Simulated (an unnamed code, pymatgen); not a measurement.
# An unknown phase: cell and symmetry from its lines

The list is the powder pattern of one crystalline phase, taken with Cu Kα1 X-rays, λ = 1.54056 Å. Its formula is Ca3RuS4.

Calculated pattern (pymatgen): kinematic powder X-ray diffraction, neutral independent atoms without anomalous dispersion, Lorentz-polarisation factor of an unpolarised beam without monochromator, isotropic B of 0.33 Å² (Ru), 0.29 Å² (Ca) and 0.45 Å² (S). Listed are lines of intensity 1 or more between 10° and 50°, the first 20.

| 2θ (°) | d (Å) | I |
| --- | --- | --- |
| 11.614 | 7.6132 | 34.4 |
| 15.995 | 5.5365 | 8.5 |
| 19.811 | 4.4777 | 15.7 |
| 22.809 | 3.8955 | 3.8 |
| 23.349 | 3.8066 | 4.9 |
| 25.667 | 3.4679 | 2.1 |
| 27.983 | 3.1859 | 11.4 |
| 28.431 | 3.1367 | 13.1 |
| 30.389 | 2.9390 | 4.6 |
| 32.312 | 2.7683 | 55.6 |
| 32.870 | 2.7226 | 100.0 |
| 34.444 | 2.6016 | 4.9 |
| 36.756 | 2.4431 | 3.2 |
| 39.919 | 2.2565 | 1.7 |
| 40.248 | 2.2388 | 2.3 |
| 41.714 | 2.1635 | 1.3 |
| 42.478 | 2.1263 | 5.8 |
| 45.667 | 1.9850 | 5.2 |
| 46.591 | 1.9477 | 17.9 |
| 46.760 | 1.9411 | 67.0 |

**Task.** Index the lines, give the cell and say what the absences tell of the space group.

The lines index on orthorhombic axes, where 1/d² = h²/a² + k²/b² + l²/c². Least squares over the listed lines gives 1/a² = 0.065899, 1/b² = 0.032623 and 1/c² = 0.017253 Å⁻².

| 2θ (°) | 1/d² obs | hkl | 1/d² calc |
| --- | --- | --- | --- |
| 11.614 | 0.01725 | 001 | 0.01725 |
| 15.995 | 0.03262 | 010 | 0.03262 |
| 19.811 | 0.04987 | 011 | 0.04988 |
| 22.809 | 0.06590 | 100 | 0.06590 |
| 23.349 | 0.06901 | 002 | 0.06901 |
| 25.667 | 0.08315 | 101 | 0.08315 |
| 27.983 | 0.09852 | 110 | 0.09852 |
| 28.431 | 0.10164 | 012 | 0.10164 |
| 30.389 | 0.11578 | 111 | 0.11578 |
| 32.312 | 0.13049 | 020 | 0.13049 |
| 32.870 | 0.13491 | 102 | 0.13491 |
| 34.444 | 0.14774 | 021 | 0.14774 |
| 36.756 | 0.16754 | 112 | 0.16753 |
| 39.919 | 0.19639 | 120 | 0.19639 |
| 40.248 | 0.19950 | 022 | 0.19950 |
| 41.714 | 0.21364 | 121 | 0.21364 |
| 42.478 | 0.22118 | 103 | 0.22118 |
| 45.667 | 0.25380 | 113 | 0.25380 |
| 46.591 | 0.26360 | 200 | 0.26360 |
| 46.760 | 0.26540 | 122 | 0.26540 |

Cell: a = 3.8955 Å, b = 5.5365 Å, c = 7.6132 Å; volume 164.2 Å³. The axes may be named in another order, which changes the symbols below.

In the true structure no condition holds for general hkl: the lattice is primitive. The space group sets no further condition on zones or rows. Absences alone leave P222, P2mm, Pm2m, Pmm2 and Pmmm; intensities must choose among them.

In the model, 1 formula unit of Ca3RuS4 fills the cell, 20.5 Å³ a site, density 3.54 g/cm³.

The pattern was computed from this structure, Ca3RuS4, Pmmm (no. 47):

```
site  atom    x    y       z
  1e    Ru    0  1/2       0
  2s    Ca  1/2    0  0.7599
  1g    Ca    0  1/2     1/2
  2t     S  1/2  1/2  0.2073
  1a     S    0    0       0
  1c     S    0    0     1/2
```

A made-up structure: cell and coordinates come from a PBE relaxation of a made-up starting structure.

What the underlying runs cost (Ca3RuS4), all on 4 threads of Intel Xeon Platinum 8375C at 2.90GHz (Ice Lake), shared host:

| program | run | level | atoms | k-mesh | cutoff | wall time |
| --- | --- | --- | --- | --- | --- | --- |
| pymatgen | X-ray powder pattern | – | – | – | – | 1.1 s |
| unnamed code | cell relaxation | PBE | 8 | 7×5×4 | 420 eV | 22 s |

[Logs are printed without paths, hosts, clocks, repeated set-up lines and the standing remarks that a program may print on its own settings, such as how far it seeks lower states.]

[A formula made up here can match a known compound.]
